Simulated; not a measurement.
# Simulated STM of Ru(0001)-c(4x2)-Mn surface alloy

Aim: Tersoff-Hamann images and vacuum spectra of Ru(0001)-c(4x2)-Mn surface alloy.

Calculated with an electronic-structure code; plane-wave DFT, LDA, built-in PAW, in the first sound run; inputs show where later runs differ.

Most raw output is cut from this account.

### Step 1. Starting point

The cell holds 16 atoms: 15 Ru and 1 Mn. Cell: a = 5.400 Å, b = 4.677 Å, c = 23.715 Å, α = 90.0°, β = 90.0°, γ = 90.0°. Vacuum lies along c.

### Step 2. Relaxing the slab

The structure is relaxed first, because levels and dipoles at a surface follow the positions of the outer atoms.

File input.yaml:

```yaml
crystal:
  lattice:
    - [5.4, 0.0, 0.0]
    - [0.0, 4.6765371804, 0.0]
    - [0.0, 0.0, 23.7152]
  atoms:
    - { symbol: Ru, position: [0.0, 0.33333333, 0.3584199163] }
    - { symbol: Ru, position: [0.25, 0.83333333, 0.3584199163] }
    - { symbol: Ru, position: [0.5, 0.33333333, 0.3584199163] }
    - { symbol: Ru, position: [0.75, 0.83333333, 0.3584199163] }
    - { symbol: Ru, position: [0.0, 0.0, 0.4485899339] }
    - { symbol: Ru, position: [0.25, 0.5, 0.4485899339] }
    - { symbol: Ru, position: [0.5, 0.0, 0.4485899339] }
    - { symbol: Ru, position: [0.75, 0.5, 0.4485899339] }
    - { symbol: Ru, position: [0.0, 0.33333333, 0.5387599514] }
    - { symbol: Ru, position: [0.25, 0.83333333, 0.5387599514] }
    - { symbol: Ru, position: [0.5, 0.33333333, 0.5387599514] }
    - { symbol: Ru, position: [0.75, 0.83333333, 0.5387599514] }
    - { symbol: Ru, position: [0.0, 0.0, 0.628929969] }
    - { symbol: Ru, position: [0.25, 0.5, 0.628929969] }
    - { symbol: Ru, position: [0.5, 0.0, 0.628929969] }
    - { symbol: Mn, position: [0.75, 0.5, 0.6415800837], spin: 3.5 }
magnetization:
  spin_polarized: true
kpoints:
  mp_grid: { grid: [5, 6, 1] }
hamiltonian:
  xc: lda
scf:
  occupations: { method: fermi_dirac, width: 0.1 }
  convergence: { dr2_threshold: 1.0e-08 }
efield:
  axis: 3
  dipole_correction: true
  ramp_position: 0.97
  ramp_width: 0.06
relax:
  f_tol: 0.015
  max_steps: 90
  constraints: [{ sites: [0, 1, 2, 3, 4, 5, 6, 7] }]
output:
  write_potential: true
  write_density: true
  volumetric_format: npy
```

The run is started by

```
dft run input.yaml --threads 4 --pin off --max-ram 12288MiB --backend cpu --events-out ev --progress --plain --runs-dir out
```

It took 7.1 min on 4 threads of Intel Xeon Platinum 8259CL at 2.50GHz (Skylake/Cascade Lake), shared host; peak memory 2.9 GiB; 27 min of CPU time.

Relaxation path:

```tsv
step	energy less that of the first step (eV)	largest force component (eV/Å)
1	0.0000	1.2517
2	-0.4514	1.0843
3	-0.6283	0.5316
4	-0.6613	0.3333
5	-0.6689	0.0397
6	-0.6691	0.0033
```

The run keeps the 2 symmetry operations that it works with, so distortions that break them were not tested.

The atoms that moved most (Å):

```tsv
atom	dx	dy	dz	length
Mn16	0.000	0.000	-0.508	0.508
Ru13	-0.013	0.003	-0.167	0.167
Ru15	0.013	0.003	-0.167	0.167
Ru14	0.000	-0.007	-0.166	0.166
Ru12	0.000	-0.019	-0.041	0.045
Ru11	0.020	0.009	-0.037	0.043
Ru9	-0.020	0.009	-0.037	0.043
Ru10	0.000	-0.004	-0.040	0.040
```

This step gave:

```yaml
energy_at_zero_smearing: -90205.0587 eV
total_moment: 1.825 μB
work_function_upper_face: 5.238 eV
work_function_lower_face: 5.444 eV
dipole_along_the_normal: 0.02870 e·Å
step_between_the_vacuum_levels: -0.2057 eV
```

Site moment by atom:

```tsv
atom	site moment (μB)
Ru1	0.00
Ru2	0.06
Ru3	0.00
Ru4	0.04
Ru5	-0.01
Ru6	-0.04
Ru7	-0.01
Ru8	0.05
Ru9	-0.06
Ru10	-0.03
Ru11	-0.06
Ru12	-0.07
Ru13	-0.13
Ru14	-0.08
Ru15	-0.13
Mn16	2.19
```

The relaxation took 6 steps and lowered the energy by 0.67 eV; the largest force on the free atoms ends at 0.0033 eV/Å.

The work function of the upper face is 5.24 eV.

### Step 3. Images and spectra

This step: plane-wave DFT, LDA, built-in PAW; Tersoff-Hamann images.

In the Tersoff-Hamann model the current follows the density of the states between the Fermi level and the bias, at the tip's place. That density is a faint tail, so the mesh is dense, empty bands are added and converged tightly, and narrow windows give the spectrum.

File input.yaml:

```yaml
crystal:
  lattice:
    - [5.4, 0.0, 0.0]
    - [0.0, 4.6765371804, 0.0]
    - [0.0, 0.0, 23.7152]
  atoms:
    - { symbol: Ru, position: [0.0, 0.33333333, 0.3584199163] }
    - { symbol: Ru, position: [0.25, 0.83333333, 0.3584199163] }
    - { symbol: Ru, position: [0.5, 0.33333333, 0.3584199163] }
    - { symbol: Ru, position: [0.75, 0.83333333, 0.3584199163] }
    - { symbol: Ru, position: [0.0, 0.0, 0.4485899339] }
    - { symbol: Ru, position: [0.25, 0.5, 0.4485899339] }
    - { symbol: Ru, position: [0.5, 0.0, 0.4485899339] }
    - { symbol: Ru, position: [0.75, 0.5, 0.4485899339] }
    - { symbol: Ru, position: [-0.0037502504, 0.3351668766, 0.5372160285] }
    - { symbol: Ru, position: [0.25, 0.8324928314, 0.5370653949] }
    - { symbol: Ru, position: [0.5037502504, 0.3351668766, 0.5372160285] }
    - { symbol: Ru, position: [0.75, 0.8293425751, 0.5370319968] }
    - { symbol: Ru, position: [-0.0024232216, 0.0006152906, 0.6219071766] }
    - { symbol: Ru, position: [0.25, 0.4985586521, 0.6219468782] }
    - { symbol: Ru, position: [0.5024232216, 0.0006152906, 0.6219071766] }
    - { symbol: Mn, position: [0.75, 0.5000312759, 0.6201699747], spin: 3.5 }
magnetization:
  spin_polarized: true
kpoints:
  mp_grid: { grid: [12, 14, 1] }
hamiltonian:
  xc: lda
scf:
  occupations: { method: fermi_dirac, width: 0.05 }
  convergence: { dr2_threshold: 1.0e-09 }
  n_extra_bands: 31
efield:
  axis: 3
  dipole_correction: true
  ramp_position: 0.97
  ramp_width: 0.06
output:
  band_densities:
    - { e_range: [-0.2, 0] }
    - { e_range: [-0.7, 0] }
    - { e_range: [-1.5, 0] }
    - { e_range: [0, 0.2] }
    - { e_range: [0, 0.7] }
    - { e_range: [0, 1.5] }
    - { e_range: [-2.0, -1.8] }
    - { e_range: [-1.8, -1.6] }
    - { e_range: [-1.6, -1.4] }
    - { e_range: [-1.4, -1.2] }
    - { e_range: [-1.2, -1.0] }
    - { e_range: [-1.0, -0.8] }
    - { e_range: [-0.8, -0.6] }
    - { e_range: [-0.6, -0.4] }
    - { e_range: [-0.4, -0.2] }
    - { e_range: [0.2, 0.4] }
    - { e_range: [0.4, 0.6] }
    - { e_range: [0.6, 0.8] }
    - { e_range: [0.8, 1.0] }
    - { e_range: [1.0, 1.2] }
    - { e_range: [1.2, 1.4] }
    - { e_range: [1.4, 1.6] }
    - { e_range: [1.6, 1.8] }
    - { e_range: [1.8, 2.0] }
  band_residual_tolerance: 0.0001
  dos: { projected: true, e_range: [-5, 4] }
  write_potential: true
  write_density: true
  volumetric_format: npy
```

It took 20 min on 4 threads; peak memory 9.7 GiB.

This step gave:

```yaml
energy_at_zero_smearing: -90205.0491 eV
total_moment: 1.859 μB
work_function_upper_face: 5.248 eV
work_function_lower_face: 5.468 eV
dipole_along_the_normal: 0.03066 e·Å
decay_constant_at_minus_0p2_v: 1.205 Å⁻¹
decay_constant_at_minus_0p7_v: 1.223 Å⁻¹
decay_constant_at_minus_1p5_v: 1.251 Å⁻¹
decay_constant_at_plus_0p2_v: 1.225 Å⁻¹
decay_constant_at_plus_0p7_v: 1.197 Å⁻¹
decay_constant_at_plus_1p5_v: 1.155 Å⁻¹
step_between_the_vacuum_levels: -0.2197 eV
```

Tip height over the top atom over a1 and a2. Constant current at the density 3.042e-03 e/Å^3, sample bias +1.5 V, tip polarisation 0.4 along the up spin.

Ten even steps from '_' (2.31 Å) to '@' (2.66 Å):
```
@@%%##**++==++**##%%@@%%%%**++++++**%%%%
%%####++======++####%%##**++==--==++**##
******++======++********++--::::::--++**
==++++++++++++++++++====--::..__..::--==
--==++**********++==--::..__________..::
--==**##%%%%%%##**==--..______________..
::==**%%@@@@@@%%**==::..______________..
::==**%%@@@@@@%%**==::..______________..
::==**%%@@@@@@%%**==::__________________
::==++##%%%%%%##++==::__________________
::==++**######**++==::..______________..
====++++++**++++++====--::::......::::--
******++++++++++******++++==--::--==++++
%%####**++++++**####%%##**++======++**##
@@%%%%**++++++**%%%%@@%%%%##++++++##%%%%
@@@@%%**++++++**%%@@@@@@%%##**++**##%%@@
```
Columns: a1 from 0 to 0.95; rows upwards: a2 from 0 to 0.938.

Tip height over the top atom over a1 and a2. Constant current at the density 2.606e-03 e/Å^3, sample bias -1.5 V, tip polarisation 0.4 along the up spin.

Values in Å, 12 rows by 16 columns, each cell a mean:
```
2.514 2.516 2.514 2.511 2.509 2.511 2.515 2.516 2.513 2.505 2.496 2.487 2.484 2.488 2.497 2.507
2.503 2.506 2.505 2.503 2.502 2.503 2.505 2.506 2.502 2.496 2.488 2.481 2.479 2.482 2.490 2.497
2.493 2.496 2.498 2.499 2.499 2.499 2.498 2.496 2.491 2.488 2.484 2.482 2.481 2.482 2.485 2.488
2.485 2.490 2.496 2.501 2.503 2.500 2.495 2.489 2.485 2.486 2.490 2.494 2.496 2.494 2.489 2.486
2.485 2.490 2.498 2.505 2.508 2.504 2.497 2.488 2.485 2.489 2.499 2.508 2.511 2.506 2.497 2.488
2.485 2.490 2.500 2.509 2.513 2.508 2.498 2.489 2.485 2.491 2.504 2.515 2.519 2.513 2.501 2.489
2.484 2.491 2.502 2.511 2.514 2.509 2.500 2.489 2.483 2.488 2.500 2.511 2.515 2.509 2.497 2.487
2.484 2.492 2.502 2.510 2.513 2.509 2.501 2.490 2.483 2.485 2.492 2.500 2.503 2.498 2.491 2.484
2.491 2.498 2.505 2.510 2.512 2.510 2.504 2.496 2.489 2.487 2.488 2.490 2.491 2.490 2.488 2.487
2.504 2.509 2.512 2.513 2.513 2.513 2.511 2.509 2.503 2.497 2.492 2.488 2.487 2.488 2.492 2.498
2.515 2.518 2.518 2.516 2.516 2.517 2.518 2.518 2.513 2.506 2.498 2.491 2.488 2.492 2.499 2.508
2.520 2.522 2.520 2.517 2.515 2.517 2.521 2.522 2.518 2.510 2.501 2.492 2.489 2.493 2.502 2.512
```
Columns: a1 from 0 to 0.95; rows upwards: a2 from 0 to 0.938.

Tip height over the top atom over a1 and a2. Constant current at the density 6.902e-05 e/Å^3, sample bias -1.5 V.

Ten even steps from '0' (3.974 Å) to '9' (4.025 Å):
```
77899999877655555556
67889998876554444455
56788888765543333345
45677777654432222234
44566666544321111123
33455555433211000112
23444544432110000011
23344444332100000001
23445554432110000011
34455555443211000112
44566666544322111223
55677777655433222334
66788888766544333445
67889998876655444556
78899999887665555566
78899999887665555566
```
Columns: a1 from 0 to 0.95; rows upwards: a2 from 0 to 0.938.

Tip height over the top atom over a1 and a2. Constant current at the density 6.763e-05 e/Å^3, sample bias -1.5 V, tip polarisation 0.4 along the up spin.

Ten even steps from '0' (3.993 Å) to '9' (4.016 Å):
```
35689998653210000012
34678887643210000012
34567776543100000001
23455655432100000001
12334443321100000001
11222322211001111100
01111111110011111110
00111111100011121110
11122222111111111111
12233333221111111111
23344544332111111111
33456665433211000112
34667876643210000012
35678987653210000012
35789998753210000012
35789998753210000012
```
Columns: a1 from 0 to 0.95; rows upwards: a2 from 0 to 0.938.

Density over a1 and a2. Constant height 4 Å over the top atom, sample bias -1.5 V, tip polarisation 0.4 along the up spin.

Values in units of 1e-5 e/Å³, 12 rows by 16 columns, each cell a mean:
```
6.8 6.9 6.9 7.0 7.0 7.0 6.9 6.9 6.8 6.7 6.7 6.7 6.6 6.7 6.7 6.7
6.8 6.8 6.9 6.9 7.0 6.9 6.9 6.8 6.8 6.7 6.7 6.7 6.7 6.7 6.7 6.7
6.7 6.8 6.8 6.9 6.9 6.9 6.8 6.8 6.7 6.7 6.7 6.7 6.7 6.7 6.7 6.7
6.7 6.7 6.8 6.8 6.8 6.8 6.8 6.7 6.7 6.7 6.7 6.7 6.7 6.7 6.7 6.7
6.7 6.7 6.7 6.7 6.7 6.7 6.7 6.7 6.7 6.7 6.7 6.7 6.7 6.7 6.7 6.7
6.7 6.7 6.7 6.7 6.7 6.7 6.7 6.7 6.7 6.7 6.7 6.7 6.7 6.7 6.7 6.7
6.7 6.7 6.7 6.7 6.7 6.7 6.7 6.7 6.7 6.7 6.7 6.7 6.7 6.7 6.7 6.7
6.7 6.8 6.8 6.8 6.8 6.8 6.8 6.7 6.7 6.7 6.7 6.7 6.7 6.7 6.7 6.7
6.8 6.8 6.8 6.9 6.9 6.9 6.8 6.8 6.7 6.7 6.7 6.7 6.7 6.7 6.7 6.7
6.8 6.9 6.9 7.0 7.0 7.0 6.9 6.8 6.8 6.7 6.7 6.7 6.7 6.7 6.7 6.7
6.8 6.9 7.0 7.0 7.0 7.0 6.9 6.9 6.8 6.7 6.7 6.7 6.7 6.7 6.7 6.7
6.8 6.9 7.0 7.0 7.0 7.0 7.0 6.9 6.8 6.7 6.7 6.7 6.7 6.7 6.7 6.7
```
Columns: a1 from 0 to 0.95; rows upwards: a2 from 0 to 0.938.

The local density of states 4 A over the top atom by energy, zero at the Fermi level; values in e/(Å³ eV):

```tsv
energy (eV)	mean over the cell	over Mn (atom 16)	over Ru (atom 13)
-1.90	7.3e-6	7.1e-6	7.1e-6
-1.70	3.3e-5	3.2e-5	3.3e-5
-1.50	1.7e-5	1.6e-5	1.8e-5
-1.30	1.3e-5	1.2e-5	1.3e-5
-1.10	1.7e-5	1.6e-5	1.5e-5
-0.90	3.0e-5	2.7e-5	2.8e-5
-0.70	3.1e-5	3.0e-5	3.1e-5
-0.50	5.2e-5	5.5e-5	5.0e-5
-0.30	9.6e-5	9.1e-5	9.9e-5
-0.10	1.0e-4	8.6e-5	1.1e-4
0.10	7.6e-5	4.7e-5	8.6e-5
0.30	6.5e-5	3.8e-5	7.6e-5
0.50	8.0e-5	5.8e-5	8.7e-5
0.70	7.4e-5	5.9e-5	8.3e-5
0.90	4.8e-5	4.1e-5	5.3e-5
1.10	5.2e-5	4.8e-5	5.7e-5
1.30	7.1e-5	7.2e-5	7.2e-5
1.50	8.3e-5	9.7e-5	8.8e-5
1.70	8.3e-5	8.6e-5	8.4e-5
1.90	1.1e-4	1.1e-4	1.2e-4
```

The spin polarisation of the vacuum states at 4 A by energy, zero at the Fermi level:

```tsv
energy (eV)	mean over the cell	over Mn (atom 16)	over Ru (atom 13)
-1.90	-0.0573	-0.0697	-0.104
-1.70	0.324	0.389	0.276
-1.50	-0.141	-0.104	-0.200
-1.30	-0.0448	0.0576	-0.0404
-1.10	0.0189	0.132	0.132
-0.90	0.0266	0.251	0.0268
-0.70	-0.133	0.134	-0.233
-0.50	0.290	0.472	0.226
-0.30	0.0133	0.185	-0.0689
-0.10	-0.293	-0.278	-0.324
0.10	-0.218	-0.305	-0.193
0.30	-0.339	-0.649	-0.205
0.50	0.210	0.266	0.260
0.70	0.0430	-0.0120	0.0288
0.90	0.0105	-0.267	0.0558
1.10	0.116	-0.0746	0.189
1.30	0.0826	-0.172	0.152
1.50	0.0441	-0.252	0.104
1.70	-0.0452	-0.190	0.0230
1.90	0.127	0.00788	0.168
```

States from 0 to 0.7 eV. Planar mean of the window's density against height over the top atom:

```tsv
height over the top atom (Å)	planar mean of the window's density (e/Å³)
1.50	0.0138
1.75	0.00856
2.00	0.00511
2.25	0.00299
2.50	0.00172
2.75	9.7e-4
3.00	5.5e-4
3.25	3.0e-4
3.50	1.7e-4
3.75	9.3e-5
4.00	5.1e-5
4.25	2.8e-5
4.50	1.5e-5
4.75	8.4e-6
5.00	4.6e-6
5.25	2.5e-6
5.50	1.4e-6
5.75	7.6e-7
6.00	4.2e-7
6.25	2.3e-7
6.50	1.3e-7
6.75	7.0e-8
7.00	3.9e-8
```

Projected DOS per atom over height of the atomic layer and energy from the Fermi level. Layers: Ru4 Ru4 Ru4 MnRu3 from below.

Ten even steps from '0' (0.20 states/eV) to '9' (2.49 states/eV), each cell a mean:
```
0000
0000
0000
0000
0001
3455
5765
5445
5334
5325
6225
4214
5335
7549
9559
6445
5655
3342
4433
4543
5554
3332
```
Columns: height of the atomic layer (Å) from 8.5 to 14.7; rows upwards: energy from the Fermi level (eV) from -4.97 to 3.92.

Site moment by atom:

```tsv
atom	site moment (μB)
Ru1	0.00
Ru2	0.08
Ru3	0.00
Ru4	0.04
Ru5	-0.02
Ru6	-0.04
Ru7	-0.02
Ru8	0.05
Ru9	-0.06
Ru10	-0.03
Ru11	-0.06
Ru12	-0.07
Ru13	-0.14
Ru14	-0.08
Ru15	-0.14
Mn16	2.22
```

Spin density in the ca plane at fractional y = 0.499, with atoms of Ru and Mn within 0.2 Å of it.

Ten even steps from '0' (-0.1 e/Å³) to '9' (3.5 e/Å³), each cell a mean:
```
00000000000000000000000000000000000000000000
00000000000000000000000011000000000000000000
00000000000000000000000167200000000000000000
00000000000000000000000289310000000000000000
00000000000000000000000133100000000000000000
00000000000000000000000000000000000000000000
00000000000000000000000000000000000000000000
00000000000000000000000000000000000000000000
00000000000000000000000000000000000000000000
00000000000000000000000000000000000000000000
00000000000000000000000000000000000000000000
00000000000000000000000000000000000000000000
00000000000000000000000000000000000000000000
00000000000000000000000000000000000000000000
```
Columns run along c (16.0 Å, from fractional 0.24 to 0.92 of the cell), rows up along a (5.4 Å). Atoms in or near the plane, at fractional coordinates: Ru at (0.45, 0.25), Ru at (0.45, 0.75), Ru at (0.62, 0.25), Mn at (0.62, 0.75).

Band density in the ca plane at fractional y = 0.499, with atoms of Ru and Mn within 0.2 Å of it.

Values in Å⁻³, 8 rows by 16 columns, each cell a mean:
```
0.00 0.00 0.02 0.01 0.01 0.01 0.01 0.01 0.01 0.02 0.01 0.00 0.00 0.00 0.00 0.00
0.00 0.00 0.01 0.00 0.04 0.05 0.00 0.00 0.10 0.19 0.01 0.00 0.00 0.00 0.00 0.00
0.00 0.00 0.01 0.01 0.03 0.04 0.01 0.01 0.07 0.12 0.01 0.00 0.00 0.00 0.00 0.00
0.00 0.01 0.02 0.02 0.01 0.01 0.01 0.02 0.01 0.01 0.00 0.00 0.00 0.00 0.00 0.00
0.00 0.00 0.02 0.02 0.01 0.01 0.01 0.01 0.01 0.02 0.01 0.00 0.00 0.00 0.00 0.00
0.00 0.00 0.01 0.00 0.04 0.06 0.00 0.00 0.05 0.08 0.01 0.00 0.00 0.00 0.00 0.00
0.00 0.00 0.01 0.01 0.03 0.05 0.01 0.00 0.04 0.06 0.01 0.00 0.00 0.00 0.00 0.00
0.00 0.01 0.02 0.02 0.01 0.01 0.01 0.02 0.01 0.01 0.01 0.00 0.00 0.00 0.00 0.00
```
Columns run along c (16.0 Å, from fractional 0.24 to 0.92 of the cell), rows up along a (5.4 Å). Atoms in or near the plane, at fractional coordinates: Ru at (0.45, 0.25), Ru at (0.45, 0.75), Ru at (0.62, 0.25), Mn at (0.62, 0.75).

(Continued in part 2 of 2.)

[Logs are printed without paths, hosts, clocks, repeated set-up lines and the standing remarks that a program may print on its own settings, such as how far it seeks lower states.]

[Hosts, paths, dates, database ids (printed as entryN), source tags and the programs' standing remarks are cut or masked in the printed files.]
